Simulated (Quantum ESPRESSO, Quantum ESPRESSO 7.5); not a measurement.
# Complex bands of CdF2 (fluorite type) under compression and tension

Aim: the equilibrium lattice constant of CdF2 (fluorite type), and how gap and tunnelling decay along [001] change around it.

Main program and level: Quantum ESPRESSO 7.5; plane-wave DFT, PBE, GBRV ultrasoft pseudopotentials.

Report form: the programs' logs are mostly left out.

## Step 1: Set-up

The structure is cubic, space group Fm-3m (No. 225). The conventional cell has a = 5.152 Å, b = 5.152 Å, c = 5.152 Å, α = 90.00°, β = 90.00°, γ = 90.00°. Cd has 8 F at 2.23 Å nearest. Nearest to F lie 4 Cd at 2.23 Å. Farther neighbours and most contacts between anions are not listed.

## Step 2: Self-consistent run, a = 5.152 Å

pwcond needs a cell whose third axis lies along the current and stands perpendicular to the other two.

Input file a0.scf.in:

```
&control
  prefix = 'a0.scf'
  outdir = './out'
  pseudo_dir = './pseudo'
  calculation = 'scf'
  tprnfor = .true.
/
&system
  ibrav = 0
  nat = 6
  ntyp = 2
  ecutwfc = 40
  ecutrho = 200
  occupations = 'fixed'
  nbnd = 30
/
&electrons
  conv_thr = 1e-09
  mixing_beta = 0.6
  electron_maxstep = 120
/
ATOMIC_SPECIES
  Cd  112.4140  cd_pbe_v1.uspp.F.UPF
  F   18.9984  f_pbe_v1.4.uspp.F.UPF
CELL_PARAMETERS angstrom
  3.64301413667309 0.00000000000000 0.00000000000000
  0.00000000000000 3.64301413667309 0.00000000000000
  0.00000000000000 0.00000000000000 5.15200000000000
ATOMIC_POSITIONS crystal
  Cd  0.000000000000 0.000000000000 0.000000000000
  F   0.500000000000 0.000000000000 0.250000000000
  F   0.000000000000 0.500000000000 0.250000000000
  Cd  0.500000000000 0.500000000000 0.500000000000
  F   0.500000000000 0.000000000000 0.750000000000
  F   0.000000000000 0.500000000000 0.750000000000
K_POINTS automatic
  6 6 6 0 0 0
```

Launch:

```console
OMP_NUM_THREADS=1 mpirun -n 4 pw.x -nk 4 -in a0.scf.in > a0.scf.out
```

It took 7.6 s on 4 MPI ranks of Intel Xeon 6975P-C (Granite Rapids), shared host; peak memory 0.36 GiB; 29 s of CPU time.

Read from the output:

| Property | Result |
| --- | --- |
| free energy | -5771.0594 eV |
| valence top, on the run's zero | 6.804 eV |
| conduction bottom, on the run's zero | 10.34 eV |
| gap by band count | 3.539 eV |

## Step 3: Complex bands with pwcond.x, a = 5.152 Å

ikind = 0 solves one period of the crystal for all kz, real and complex, at each energy and k across. ewind and epsproj trim the two-dimensional plane-wave basis; nz1 sets the subslabs.

Input file a0.cbs.in:

```
&inputcond
  outdir = './out'
  prefixl = 'a0.scf'
  band_file = 'a0.cbs'
  ikind = 0
  ewind = 4.0
  epsproj = 1e-05
  nz1 = 7
  energy0 = 9.99
  denergy = -0.37
/
3
  0.00000000 0.00000000 1.00000000
  0.50000000 0.00000000 1.00000000
  0.50000000 0.50000000 1.00000000
31
```

Launch:

```console
OMP_NUM_THREADS=1 mpirun -n 4 pwcond.x -in a0.cbs.in > a0.cbs.out
```

Run time: 42 s. Hardware: 4 MPI ranks; peak memory 0.3 GiB.

Numbers from this step:

```
peak of the smallest κ at the zone centre : 0.359 Å⁻¹
energy of the peak at the zone centre     : 1.11 eV
peak of the smallest κ at (1/2, 0)        : 0.675 Å⁻¹
```

K across = (0, 0) in the cell's reciprocal vectors; values within 0.0025 1/Å of each other count once, columns are sorted by size at each energy, a dash where no further value was kept. Table of Im kz of the slowest decaying states by energy, zero at the highest filled level of the SCF mesh:

```
energy (eV)  decay 1 (Å⁻¹)  decay 2 (Å⁻¹)  decay 3 (Å⁻¹)
      -1.11          0.184           0.32          0.425
      -0.74           0.26          0.388           1.13
       0.00           0.31          0.333          0.351
       0.37           0.35          0.474          0.621
       1.11          0.359          0.607          0.875
       1.48          0.352          0.653          0.952
       2.22          0.314           0.72           1.06
       2.59          0.279          0.746           1.10
       2.96          0.228          0.767           1.12
       3.70            0.8           1.10           1.11
       4.07          0.812           1.09           1.10
       4.81          0.828           1.07           1.09
       5.18          0.833           1.07           1.08
       5.92          0.836           1.06           1.07
       6.29          0.835           1.05           1.06
       6.66          0.831           1.05           1.06
       7.40          0.819           1.04           1.32
       7.77           0.81           1.03           1.32
       8.51          0.785           1.00           1.02
       8.88          0.769          0.984           1.01
       9.62          0.165           0.49          0.731
       9.99          0.243          0.707          0.992
```

K across = (1/2, 0) in the cell's reciprocal vectors; values within 0.0025 1/Å of each other count once, columns are sorted by size at each energy, a dash where no further value was kept. Table of Im kz of the slowest decaying states by energy, zero at the highest filled level of the SCF mesh:

```csv
energy (eV),decay 1 (Å⁻¹),decay 2 (Å⁻¹),decay 3 (Å⁻¹)
-1.11,0.249,0.252,0.465
-0.74,0.239,0.49,-
-0.37,0.437,0.449,0.517
0.00,0.41,0.547,-
0.37,0.575,0.604,-
0.74,0.599,0.731,-
1.11,0.62,0.831,-
1.48,0.637,0.914,1.07
1.85,0.651,0.985,1.08
2.22,0.661,1.04,-
2.59,0.669,1.09,1.10
2.96,0.673,1.11,-
3.33,0.675,1.11,1.13
3.70,0.674,1.12,-
4.07,0.669,1.11,1.13
4.81,0.649,1.08,1.14
5.18,0.632,1.06,1.14
5.55,0.609,1.04,1.14
5.92,0.578,1.02,1.14
6.29,0.537,0.998,1.14
6.66,0.48,0.978,1.14
7.03,0.398,0.96,1.14
7.40,0.258,0.947,1.14
7.77,0.938,1.13,1.31
8.14,0.937,1.12,1.29
8.51,0.185,0.943,1.12
8.88,0.207,0.956,1.11
9.25,0.159,0.975,1.10
9.62,0.999,1.09,1.19
9.99,1.02,1.08,1.16
```

K across = (1/2, 1/2) in the cell's reciprocal vectors; values within 0.0025 1/Å of each other count once, columns are sorted by size at each energy, a dash where no further value was kept. Im kz of the slowest decaying states against energy, zero at the highest filled level of the SCF mesh:

```csv
energy (eV),decay 1 (Å⁻¹),decay 2 (Å⁻¹),decay 3 (Å⁻¹)
-1.11,0.416,0.93,-
-0.74,0.289,1.11,1.64
-0.37,0.383,1.14,1.64
0.00,0.129,1.16,1.63
0.37,0.265,0.61,1.19
0.74,0.343,0.785,1.21
1.11,0.399,0.901,1.22
1.48,0.442,0.988,1.24
1.85,0.476,1.06,1.25
2.22,0.504,1.12,1.27
2.59,0.527,1.17,1.20
2.96,0.545,1.15,1.21
3.33,0.559,1.11,1.25
3.70,0.57,1.09,1.28
4.07,0.578,1.06,1.31
4.81,0.585,1.02,1.36
5.18,0.585,1,1.38
5.55,0.581,0.978,1.40
5.92,0.576,0.955,1.42
6.29,0.567,0.93,1.40
6.66,0.556,0.902,1.35
7.03,0.542,0.87,1.30
7.40,0.524,0.832,1.25
7.77,0.502,0.786,1.21
8.14,0.477,0.725,1.16
8.51,0.446,0.637,1.11
8.88,0.408,0.47,1.06
9.25,0.205,0.218,0.363
9.62,0.305,0.543,0.546
9.99,0.225,0.631,0.928
```

## Step 4: SCF with pw.x, a = 5.317 Å

a1.scf.in is the input of step 2 with these lines changed:

```diff
@@ -1,3 +1,3 @@
 &control
-  prefix = 'a0.scf'
+  prefix = 'a1.scf'
   outdir = './out'
@@ -25,5 +25,5 @@
 CELL_PARAMETERS angstrom
-  3.64301413667309 0.00000000000000 0.00000000000000
-  0.00000000000000 3.64301413667309 0.00000000000000
-  0.00000000000000 0.00000000000000 5.15200000000000
+  3.75968675556887 0.00000000000000 0.00000000000000
+  0.00000000000000 3.75968675556887 0.00000000000000
+  0.00000000000000 0.00000000000000 5.31700000000000
 ATOMIC_POSITIONS crystal
```

Launch:

```console
OMP_NUM_THREADS=1 mpirun -n 4 pw.x -nk 4 -in a1.scf.in > a1.scf.out
```

The job ended after 8.1 s (4 MPI ranks; peak memory 0.38 GiB).

Numbers from this step:

| Quantity | Value |
| --- | --- |
| free energy | -5771.8673 eV |
| valence top, on the run's zero | 5.346 eV |
| conduction bottom, on the run's zero | 8.546 eV |
| gap by band count | 3.199 eV |

## Step 5: Complex band structure, a = 5.317 Å

a1.cbs.in is the input of step 3 with these lines changed:

```diff
@@ -2,4 +2,4 @@
   outdir = './out'
-  prefixl = 'a0.scf'
-  band_file = 'a0.cbs'
+  prefixl = 'a1.scf'
+  band_file = 'a1.cbs'
   ikind = 0
```

Launch:

```console
OMP_NUM_THREADS=1 mpirun -n 4 pwcond.x -in a1.cbs.in > a1.cbs.out
```

It took 50 s on 4 MPI ranks; peak memory 0.31 GiB.

Numbers from this step:

- peak of the smallest κ at the zone centre: 0.334 Å⁻¹
- peak of the smallest κ at (1/2, 0): 0.65 Å⁻¹

K across = (0, 0) in the cell's reciprocal vectors; values within 0.0025 1/Å of each other count once, columns are sorted by size at each energy, a dash where no further value was kept. The Im kz of the slowest decaying states by energy, zero at the highest filled level of the SCF mesh:

```csv
energy (eV),decay 1 (Å⁻¹),decay 2 (Å⁻¹),decay 3 (Å⁻¹)
-1.11,0.57,0.628,1.16
-0.74,0.197,0.373,0.402
-0.37,0.24,0.261,0.52
0.00,0.299,0.308,0.445
0.37,0.322,0.534,0.634
0.74,0.333,0.599,0.79
1.11,0.334,0.65,0.895
1.48,0.325,0.691,0.973
1.85,0.307,0.725,1.02
2.22,0.276,0.754,1.02
2.59,0.229,0.778,1.02
2.96,0.15,0.798,1.02
3.33,0.814,1.02,1.15
3.70,0.827,1.02,1.15
4.07,0.838,1.02,1.14
4.44,0.846,1.02,1.14
4.81,0.852,1.02,1.14
5.18,0.855,1.02,1.13
5.55,0.857,1.02,1.13
5.92,0.856,1.01,1.12
6.29,0.853,1.01,1.12
6.66,0.848,1.01,1.11
7.03,0.842,1.01,1.11
7.40,0.833,1.00,1.10
7.77,0.822,0.998,1.09
8.14,0.809,0.969,0.993
8.51,0.101,0.773,0.794
8.88,0.164,0.625,0.776
9.25,0.201,0.469,0.756
9.62,0.247,0.732,0.966
9.99,0.196,0.705,0.957
```

## Step 6: Self-consistent run, a = 5.481 Å

a2.scf.in is the input of step 4 with these lines changed:

```diff
@@ -1,3 +1,3 @@
 &control
-  prefix = 'a1.scf'
+  prefix = 'a2.scf'
   outdir = './out'
@@ -25,5 +25,5 @@
 CELL_PARAMETERS angstrom
-  3.75968675556887 0.00000000000000 0.00000000000000
-  0.00000000000000 3.75968675556887 0.00000000000000
-  0.00000000000000 0.00000000000000 5.31700000000000
+  3.87565226768347 0.00000000000000 0.00000000000000
+  0.00000000000000 3.87565226768347 0.00000000000000
+  0.00000000000000 0.00000000000000 5.48100000000000
 ATOMIC_POSITIONS crystal
```

Launch:

```console
OMP_NUM_THREADS=1 mpirun -n 4 pw.x -nk 4 -in a2.scf.in > a2.scf.out
```

Wall time 8.9 s (4 MPI ranks); peak memory 0.4 GiB.

Read from the output:

```
free energy                          : -5772.1098 eV
valence top, on the run's zero       : 4.111 eV
conduction bottom, on the run's zero : 6.989 eV
gap by band count                    : 2.878 eV
```

The run needed 9 iterations to bring the estimated error under 1e-09 Ry.

## Step 7: Complex bands with pwcond.x, a = 5.481 Å

a2.cbs.in is the input of step 5 with these lines changed:

```diff
@@ -2,4 +2,4 @@
   outdir = './out'
-  prefixl = 'a1.scf'
-  band_file = 'a1.cbs'
+  prefixl = 'a2.scf'
+  band_file = 'a2.cbs'
   ikind = 0
```

Launch:

```console
OMP_NUM_THREADS=1 mpirun -n 4 pwcond.x -in a2.cbs.in > a2.cbs.out
```

Elapsed: 57 s, on 4 MPI ranks; peak memory 0.32 GiB; 3.8 min of CPU time.

Read from the output:

```
peak of the smallest κ at the zone centre : 0.31 Å⁻¹
energy of the peak at the zone centre     : 0.74 eV
peak of the smallest κ at (1/2, 0)        : 0.627 Å⁻¹
```

K across = (0, 0) in the cell's reciprocal vectors; values within 0.0025 1/Å of each other count once, columns are sorted by size at each energy, a dash where no further value was kept. The Im kz of the slowest decaying states by energy, zero at the highest filled level of the SCF mesh:

```csv
energy (eV),decay 1 (Å⁻¹),decay 2 (Å⁻¹),decay 3 (Å⁻¹)
-1.11,0.756,0.954,1.20
-0.74,0.12,0.185,0.528
-0.37,0.22,0.409,0.417
0.00,0.27,0.308,0.503
0.37,0.297,0.577,0.65
0.74,0.31,0.635,0.811
1.11,0.31,0.682,0.882
1.48,0.299,0.722,0.903
1.85,0.274,0.754,0.92
2.22,0.233,0.781,0.933
2.59,0.162,0.804,0.945
2.96,0.823,0.954,1.18
3.33,0.838,0.962,1.19
3.70,0.85,0.968,1.19
4.07,0.859,0.973,1.19
4.44,0.866,0.976,1.19
4.81,0.871,0.979,1.19
5.18,0.873,0.981,1.19
5.55,0.873,0.982,1.18
5.92,0.871,0.981,1.18
6.29,0.867,0.98,1.18
6.66,0.861,0.978,1.18
7.03,0.853,0.976,1.17
7.40,0.842,0.972,0.999
7.77,0.107,0.83,0.847
8.14,0.17,0.724,0.815
8.51,0.201,0.603,0.798
8.88,0.208,0.474,0.778
9.25,0.145,0.341,0.754
9.62,0.282,0.727,0.935
9.99,0.262,0.696,0.926
```

K across = (1/2, 0) in the cell's reciprocal vectors; values within 0.0025 1/Å of each other count once, columns are sorted by size at each energy, a dash where no further value was kept. The Im kz of the slowest decaying states by energy, zero at the highest filled level of the SCF mesh:

```csv
energy (eV),decay 1 (Å⁻¹),decay 2 (Å⁻¹),decay 3 (Å⁻¹)
-1.11,0.319,0.322,0.845
-0.74,0.377,0.903,0.927
-0.37,0.307,0.404,0.419
0.00,0.372,0.691,0.696
0.37,0.461,0.842,0.847
0.74,0.514,0.912,-
1.11,0.552,0.958,-
1.48,0.58,0.994,1.17
1.85,0.6,1.02,-
2.22,0.614,1.05,1.25
2.59,0.623,1.07,1.24
2.96,0.627,1.08,1.23
3.33,0.626,1.10,1.21
3.70,0.619,1.11,1.19
4.07,0.607,1.12,1.17
4.44,0.588,1.13,1.15
4.81,0.56,1.12,1.13
5.18,0.52,1.10,1.14
5.55,0.461,1.08,1.14
5.92,0.37,1.07,1.14
6.29,0.18,0.184,1.06
6.66,1.05,1.14,1.25
7.03,0.233,1.05,-
7.40,0.305,1.06,1.13
7.77,0.317,1.07,1.13
8.14,0.294,1.09,-
8.51,0.237,1.11,1.12
8.88,0.108,1.10,1.11
9.25,1.08,1.09,1.17
9.62,1.05,1.08,1.20
9.99,1.02,1.07,1.23
```

K across = (1/2, 1/2) in the cell's reciprocal vectors; values within 0.0025 1/Å of each other count once, columns are sorted by size at each energy, a dash where no further value was kept. The Im kz of the slowest decaying states by energy, zero at the highest filled level of the SCF mesh:

```csv
energy (eV),decay 1 (Å⁻¹),decay 2 (Å⁻¹),decay 3 (Å⁻¹)
-1.11,0.775,1.11,-
-0.74,0.545,0.55,1.15
0.00,0.12,1.10,1.34
0.37,0.272,0.662,0.668
1.11,0.411,0.973,1.02
1.48,0.455,1.01,1.06
2.22,0.515,0.995,1.19
2.59,0.536,0.987,1.24
2.96,0.552,0.978,1.29
3.70,0.571,0.957,1.36
4.07,0.576,0.944,1.39
4.81,0.575,0.913,1.44
5.18,0.57,0.893,1.41
5.92,0.549,0.84,1.32
6.29,0.533,0.802,1.28
6.66,0.514,0.749,1.23
7.40,0.46,0.484,1.14
7.77,0.424,0.457,1.08
8.51,0.325,0.782,0.976
8.88,0.25,0.836,0.934
9.62,0.749,0.986,-
9.99,0.67,1.03,1.20
```

## Step 8: Ground state, a = 5.646 Å

a3.scf.in is the input of step 6 with these lines changed:

```diff
@@ -1,3 +1,3 @@
 &control
-  prefix = 'a2.scf'
+  prefix = 'a3.scf'
   outdir = './out'
@@ -25,5 +25,5 @@
 CELL_PARAMETERS angstrom
-  3.87565226768347 0.00000000000000 0.00000000000000
-  0.00000000000000 3.87565226768347 0.00000000000000
-  0.00000000000000 0.00000000000000 5.48100000000000
+  3.99232488657925 0.00000000000000 0.00000000000000
+  0.00000000000000 3.99232488657925 0.00000000000000
+  0.00000000000000 0.00000000000000 5.64600000000000
 ATOMIC_POSITIONS crystal
```

Launch:

```console
OMP_NUM_THREADS=1 mpirun -n 4 pw.x -nk 4 -in a3.scf.in > a3.scf.out
```

Wall time 8.6 s (4 MPI ranks); peak memory 0.41 GiB; 34 s of CPU time.

Read from the output:

- free energy: -5771.9513 eV
- valence top, on the run's zero: 3.048 eV
- conduction bottom, on the run's zero: 5.619 eV
- gap by band count: 2.571 eV

## Step 9: Complex bands with pwcond.x, a = 5.646 Å

a3.cbs.in is the input of step 7 with these lines changed:

```diff
@@ -2,4 +2,4 @@
   outdir = './out'
-  prefixl = 'a2.scf'
-  band_file = 'a2.cbs'
+  prefixl = 'a3.scf'
+  band_file = 'a3.cbs'
   ikind = 0
```

Launch:

```console
OMP_NUM_THREADS=1 mpirun -n 4 pwcond.x -in a3.cbs.in > a3.cbs.out
```

Elapsed: 60 s, on 4 MPI ranks; peak memory 0.33 GiB.

Read from the output:

* peak of the smallest κ at the zone centre: 0.289 Å⁻¹
* peak of the smallest κ at (1/2, 0): 0.607 Å⁻¹

[end of part 1 of 2]

[Logs are printed without paths, hosts, clocks, repeated set-up lines and the standing remarks that a program may print on its own settings, such as how far it seeks lower states.]

[Hosts, paths, dates, database ids (printed as entryN), source tags and the programs' standing remarks are cut or masked in the printed files.]

[Maps of the electrostatic potential energy from the unnamed code leave out the sawtooth potential of an applied field or a dipole correction, so their vacuum need not be flat; planar profiles and work functions include it.]
